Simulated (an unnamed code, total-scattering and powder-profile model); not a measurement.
# BaCuSCl: G(r) from the structure

Space group P4/nmm (no. 129, origin choice 1), a = 4.5419 Å, c = 9.2326 Å.

```csv
site,atom,x,y,z
2c,Ba,1/2,0,0.2199
2b,Cu,0,0,1/2
2a,Cl,0,0,0
2c,S,1/2,0,0.6114
```

A made-up structure: cell and coordinates come from a PBE relaxation of a made-up starting structure.

Simulated PDF in the usual small-box form: Gaussian pair peaks weighted by bi bj/⟨b⟩² (atomic numbers for X-rays), the baseline −4πρ₀r, resolution damping and a Fourier cut at Qmax. Settings: neutron weights, Uiso Ba 0.0085, Cu 0.0123, Cl 0.0129, S 0.0121 Å², Qmax 40 Å⁻¹, Qdamp 0.01 Å⁻¹, Qbroad 0 Å⁻¹, δ₂ 2.5 Å², r up to 10.0 Å.

Q: Where are the maxima of G(r), and which pairs make the first ones?

| maximum (Å) | G (Å⁻²) | heaviest pairs near it |
| --- | --- | --- |
| 2.49 | 0.2 | Cu–S 2.493 Å, 4 per Cu on average |
| 3.15 | 3.4 | Ba–Cl 3.046 Å, 4 per Ba on average; Cl–Cl 3.212 Å, 4 per Cl on average; Cu–Cu 3.212 Å, 4 per Cu on average |

Weights bi bj/⟨b⟩² an atom pair: Ba–Ba 0.65, Ba–Cu 0.98, Ba–Cl 1.22, Ba–S 0.36, Cu–Cu 1.50, Cu–Cl 1.86, Cu–S 0.55, Cl–Cl 2.31, Cl–S 0.69, S–S 0.20.

Maxima of clear prominence from the shortest distance on, r in Å (G in Å⁻²): 2.49 (0.2), 3.15 (3.4), 4.55 (1.5), 5.61 (3.9), 6.43 (1.9), 7.19 (1.6), 8.50 (4.3), 9.70 (1.6).

```text
 0.90  -0.47   1.00  -0.53   1.10  -0.58   1.20  -0.63
 1.30  -0.69   1.40  -0.74   1.50  -0.79   1.60  -0.84
 1.70  -0.90   1.80  -0.95   1.90  -1.00   2.00  -1.05
 2.10  -1.10   2.20  -1.08   2.30  -0.81   2.40  -0.18
 2.50   0.14   2.60  -0.38   2.70  -1.03   2.80  -1.01
 2.90   0.04   3.00   1.88   3.10   3.22   3.20   3.23
 3.30   2.41   3.40   1.60   3.50   0.82   3.60  -0.19
 3.70  -1.10   3.80  -1.63   3.90  -1.84   4.00  -1.82
 4.10  -1.57   4.20  -1.17   4.30  -0.64   4.40   0.30
 4.50   1.33   4.60   1.30   4.70   0.00   4.80  -1.40
 4.90  -2.04   5.00  -1.88   5.10  -1.27   5.20  -0.73
 5.30  -0.09   5.40   1.28   5.50   3.01   5.60   3.89
 5.70   3.07   5.80   0.95   5.90  -0.90   6.00  -1.43
 6.10  -1.00   6.20  -0.22   6.30   0.89   6.40   1.82
 6.50   1.44   6.60  -0.24   6.70  -1.85   6.80  -2.36
 6.90  -1.70   7.00  -0.27   7.10   1.12   7.20   1.58
 7.30   0.93   7.40  -0.11   7.50  -0.77   7.60  -1.07
 7.70  -1.22   7.80  -1.19   7.90  -1.24   8.00  -1.68
 8.10  -1.90   8.20  -0.99   8.30   1.07   8.40   3.33
 8.50   4.35   8.60   3.40   8.70   1.52   8.80   0.14
 8.90  -0.70   9.00  -1.43   9.10  -2.06   9.20  -2.57
 9.30  -2.71   9.40  -2.05   9.50  -0.56   9.60   0.97
 9.70   1.60   9.80   1.15   9.90   0.47  10.00   0.55
```
(pairs of r in Å and G in Å⁻²)

Measured cost: 56 s on 4 threads of Arm Neoverse V1, shared host (unnamed code, cell relaxation, PBE, spin-polarised, BaCuSCl, 8 atoms, k-mesh 6×6×3, cutoff 420 eV).

[Logs are printed without paths, hosts, clocks, repeated set-up lines and the standing remarks that a program may print on its own settings, such as how far it seeks lower states.]

[A formula made up here can match a known compound.]
